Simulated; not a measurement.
Entries from a set of simulations; values are calculated unless marked as measured.

NiO2 monolayer (1T): phonons and vibrational spectra. The cell holds 3 atoms: 1 Ni and 2 O. Its edges and angles: a = 2.783 Å, b = 2.783 Å, c = 28.308 Å, α = 90.0°, β = 90.0°, γ = 120.0°. Vacuum lies along c. The calculation used DFT PBEsol, scalar-relativistic, plane waves, PAW, with cutoff 420 eV, 12×12×1 k-mesh, 6×6×1 q-mesh, fixed occupations in one of its runs. The space group (within 0.01 Å) is P-3m1 and the area per atom is 2.24 Å². The gap on the k-mesh is 1.30 eV, the highest optical mode at the zone centre (no LO-TO term) is 659 cm⁻¹ and the lowest optical zone-centre mode is 497 cm⁻¹. The largest Born charge (third of the trace) is 2.53 e and the lowest mode on the q mesh (acoustic modes at Γ apart) is 51.7 cm⁻¹. The highest frequency on the path or at a solved wavevector is 659 cm⁻¹ and the zero-point energy per atom is 85.2 meV. The heat capacity at 300 K is 16.6 J/(mol atoms K). The vibrational entropy at 300 K is 13.1 J/(mol atoms K) and the imaginary modes on the 6×6×1 q mesh are none. It took 2 runs, 12 min in all on 4 threads of Arm Neoverse V2, shared host (the runs of this entry). The structure is a minimum as far as tested: no mode is imaginary at the 7 irreducible wavevectors of the 6×6×1 mesh, and the softest away from the acoustic zeros lies at 52 cm⁻¹. Without the field, the optical modes at Γ span 497 to 659 cm⁻¹. This run has no spin polarisation, although Ni can carry a moment. Values taken over the cell's volume include its vacuum. The program's warnings: phonon interpolation lacks quadrupole term and symmetry narrowed by fft grid. In a sheet or slab the interpolated bending branch near Γ is rough, since the rotational sum rule isn't imposed. The starting cell was built on a prototype and not taken from a measurement. These are harmonic frequencies at zero temperature: anharmonic shifts, linewidths and thermal expansion are left out.

[Hosts, paths, dates, database ids (printed as entryN), source tags and the programs' standing remarks are cut or masked in the printed files.]
